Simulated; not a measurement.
# Calculated records

A hypothetical structure for AlRu2N. It takes space group P6_3/mmc (No. 194, hexagonal). The conventional cell has a = 2.858 Å, b = 2.858 Å, c = 13.662 Å, α = 90.00°, β = 90.00°, γ = 120.00°. Nearest to Ru lie 3 N at 2.13 Å. Nearest to Al lie 6 Ru at 2.65 Å and 6 Al at 2.86 Å. Nearest to N lie 6 Ru at 2.13 Å. Farther neighbours and most contacts between anions are not listed. The calculation used DFT, PBE, plane-wave PAW, files of the set soft_1, scalar-relativistic, no spin, cell and ions relaxed at zero pressure; PAW set soft_1 (and 1 further level or step), with cutoff 420 eV, 10×10×2 k-mesh, Fermi-Dirac occupations, smearing width 0.05 eV, PAW set soft 1 in one of its runs. The space group, relaxed is P6_3/mmc. The conventional cell is a = 2.858, b = 2.858, c = 13.662 Å; α = 90.0°, β = 90.0°, γ = 120.0° and the volume per atom is 12.08 Å³ (guess 12.00). It took 2 runs, 19 s in all on 4 threads of AMD EPYC 7B13 (Zen 3), shared host (the runs of this entry). AlRu2N relaxes to P6_3/mmc with a = 2.858, b = 2.858 and c = 13.662 Å. The guessed volume was near the relaxed one. Bands cross the Fermi level, so it is a metal or semimetal at this level. The runs have no spin, and magnetism wasn't tested.

[Hosts, paths, dates, database ids (printed as entryN), source tags and the programs' standing remarks are cut or masked in the printed files.]
